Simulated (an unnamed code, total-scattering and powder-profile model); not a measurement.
# What does this PDF say?

The sample is crystalline ZnFe2As2. Simulated PDF in the usual small-box form: Gaussian pair peaks weighted by bi bj/⟨b⟩² (atomic numbers for X-rays), the baseline −4πρ₀r, resolution damping and a Fourier cut at Qmax. Settings: neutron weights, Uiso As 0.0086, Zn 0.0094, Fe 0.0095 Å², Qmax 35 Å⁻¹, Qdamp 0.017 Å⁻¹, Qbroad 0.01 Å⁻¹, δ₂ 2 Å², r up to 12.0 Å.

```text
 0.90  -0.78   1.00  -0.87   1.10  -0.96   1.20  -1.04
 1.30  -1.13   1.40  -1.22   1.50  -1.30   1.60  -1.39
 1.70  -1.48   1.80  -1.56   1.90  -1.64   2.00  -1.51
 2.10  -0.17   2.20   2.94   2.30   3.89   2.40   1.04
 2.50  -1.27   2.60  -1.46   2.70  -0.20   2.80   1.33
 2.90   2.50   3.00   3.43   3.10   2.37   3.20  -0.31
 3.30  -1.85   3.40  -1.94   3.50  -1.71   3.60  -1.86
 3.70  -2.11   3.80  -1.09   3.90   1.33   4.00   2.45
 4.10   0.53   4.20  -2.02   4.30  -2.79   4.40  -1.35
 4.50   1.35   4.60   2.29   4.70   0.34   4.80  -1.41
 4.90  -1.05   5.00  -0.31   5.10  -0.50   5.20  -0.33
 5.30   0.86   5.40   1.76   5.50   2.10   5.60   2.23
 5.70   0.92   5.80  -1.02   5.90  -0.77   6.00   1.33
 6.10   2.25   6.20   1.60   6.30   1.02   6.40   0.20
 6.50  -1.27   6.60  -2.57   6.70  -3.37   6.80  -3.53
 6.90  -2.99   7.00  -1.60   7.10   1.06   7.20   3.19
 7.30   2.14   7.40  -0.50   7.50  -1.73   7.60  -1.08
 7.70   0.94   7.80   2.60   7.90   2.33   8.00   1.04
 8.10   0.76   8.20   1.64   8.30   1.78   8.40   0.61
 8.50  -1.03   8.60  -2.54   8.70  -2.86   8.80  -1.74
 8.90  -0.76   9.00  -0.18   9.10   0.88   9.20   0.80
 9.30  -1.26   9.40  -2.73   9.50  -2.54   9.60  -2.52
 9.70  -2.82   9.80  -0.63   9.90   4.45  10.00   7.78
10.10   6.09  10.20   1.63  10.30  -1.92  10.40  -2.70
10.50  -1.52  10.60   0.07  10.70   1.17  10.80   0.70
10.90  -0.46  11.00   0.39  11.10   2.53  11.20   2.38
11.30  -0.01  11.40  -1.49  11.50  -1.73  11.60  -2.52
11.70  -4.01  11.80  -4.94
```
(pairs of r in Å and G in Å⁻²)

**Question.** Assign the peaks at low r and give the coordination.

| maximum (Å) | G (Å⁻²) | heaviest pairs near it |
| --- | --- | --- |
| 2.27 | 4.1 | As–Fe 2.267 Å, 4 per As on average |
| 3.01 | 3.4 | Zn–Fe 3.033 Å, 8 per Zn on average; As–Zn 3.049 Å, 4 per As on average |
| 3.99 | 2.5 | As–Fe 4.015 Å, 4 per As on average; Fe–Fe 3.966 Å, 4 per Fe on average; As–As 3.966 Å, 4 per As on average |

Weights bi bj/⟨b⟩² an atom pair: As–As 0.76, As–Zn 0.66, As–Fe 1.09, Zn–Zn 0.57, Zn–Fe 0.94, Fe–Fe 1.57.

Further pairs under 3.3 Å, not among the heaviest above: As–As 2.391 Å, 1 per As; Fe–Fe 2.805 Å, 4 per Fe.

Some elements scatter nearly alike (As and Zn), so their split among the neighbours comes from the model, not from G(r).

Below the shortest distance G follows −4πρ₀r with ρ₀ = 0.0692 Å⁻³, a slope of -0.870 Å⁻³. The cut at Qmax adds ripples of period 2π/Qmax = 0.18 Å.

The structure:

Space group I4/mmm (no. 139), a = 3.9664 Å, c = 9.1794 Å.

| site | atom | x | y | z |
| --- | --- | --- | --- | --- |
| 4e | As | 1/2 | 1/2 | 0.1303 |
| 2a | Zn | 0 | 0 | 0 |
| 4d | Fe | 0 | 1/2 | 1/4 |

The structure is made up (other elements in a known structure type) and was relaxed with DFT (PBEsol) in that symmetry; it need not be stable.

Measured cost: 3.2 min on 4 threads of Arm Neoverse V2, shared host (unnamed code, cell relaxation, PBEsol, spin-polarised, ZnFe2As2, 5 atoms, k-mesh 11×11×11, cutoff 420 eV).

[Logs are printed without paths, hosts, clocks, repeated set-up lines and the standing remarks that a program may print on its own settings, such as how far it seeks lower states.]

[A formula made up here can match a known compound.]
